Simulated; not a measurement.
## 1T-HfS2 under WGe2P4, AC: dipole of the cell against applied field, fitted and tested on a withheld row

System: 1T-HfS2 under WGe2P4, AC, 2 S, 1 Hf, 4 P, 2 Ge and 1 W in the cell. Cell as run: a = 3.528, b = 3.528, c = 33.381 Å, angles 90.0, 90.0, 120.0°, 10 atoms. From the study “Stack of 1T-HfS2 under WGe2P4, shifted by two thirds of the diagonal in a perpendicular field”.

Method: plane-wave DFT, PBE-D3(BJ), built-in PAW; response to a field along the normal, atoms held. The program's warnings: xc potential rough in thin density. Semilocal functionals give gaps that are too small, and excitons are not included. The field series itself is without spin-orbit coupling. The outer anions sit over the metal atoms, one of several polytypes of such layers and not the lowest for every compound.

The table, with one value held back:

```tsv
applied field (V/Å)	dipole of the cell (e·Å)
-0.25	-0.2400
-0.03	-0.0194
0	0.0109
0.03	0.0412
0.15	?
0.25	0.2639
```

Q: Choose a law, fit it, and give the withheld dipole of the cell (applied field = 0.15 V/Å).

**Law.** In a weak field the induced dipole is proportional to the field, so the points should lie on a straight line whose intercept is the permanent dipole. In symbols, p = c0 + c1 F, with dipole of the cell in e·Å.

**Fit.** Least squares on 5 rows: the means are 0 for F and 0.01132 for the value; the sums about the means are Sxx = 0.1268 and Sxy = 0.127793. So c1 = Sxy/Sxx = 1.00783 and c0 = 0.01132 − c1 × 0 = 0.01132.

```tsv
applied field (V/Å)	computed	fit	computed − fit
-0.25	-0.2400	-0.24064	0.00064
-0.03	-0.0194	-0.01891	-0.00049
0	0.0109	0.01132	-0.00042
0.03	0.0412	0.04155	-0.00035
0.25	0.2639	0.26328	0.00062
```

The slope, 1.01 e Å²/V, is the response of the cell; times 14.40 eV Å it is a polarisability volume α of 14.5 Å³. Over the cell's area of 10.78 Å², 4πα/A = 16.9 Å, which in a slab model is d (1 − 1/ε).

**Prediction.** At applied field = 0.15 V/Å the law predicts 0.16249 e·Å. The computed value is 0.1625 e·Å, within one unit of its last digit of the prediction. The row lies between fitted rows, so this is an interpolation. The miss is of the size of the rounding of the printed values.

Wall times in the study that this comes from, which may hold more runs than are used here (PBE-D3(BJ), HfGe2P4WS2, 10 atoms, k-mesh 18×18×1, cutoff 420 eV), all on 4 threads of Arm Neoverse V2, shared host:

| run | runs | wall time |
| --- | --- | --- |
| SCF, bands and DOS | 2 | 70 to 74 s each |
| SCF and bands | 4 | 49 to 51 s each |

[Logs are printed without paths, hosts, clocks, repeated set-up lines and the standing remarks that a program may print on its own settings, such as how far it seeks lower states.]

[Hosts, paths, dates, database ids (printed as entryN), source tags and the programs' standing remarks are cut or masked in the printed files.]

[Maps of the electrostatic potential energy from the program leave out the sawtooth potential of an applied field or a dipole correction, so their vacuum need not be flat; planar profiles and work functions include it.]
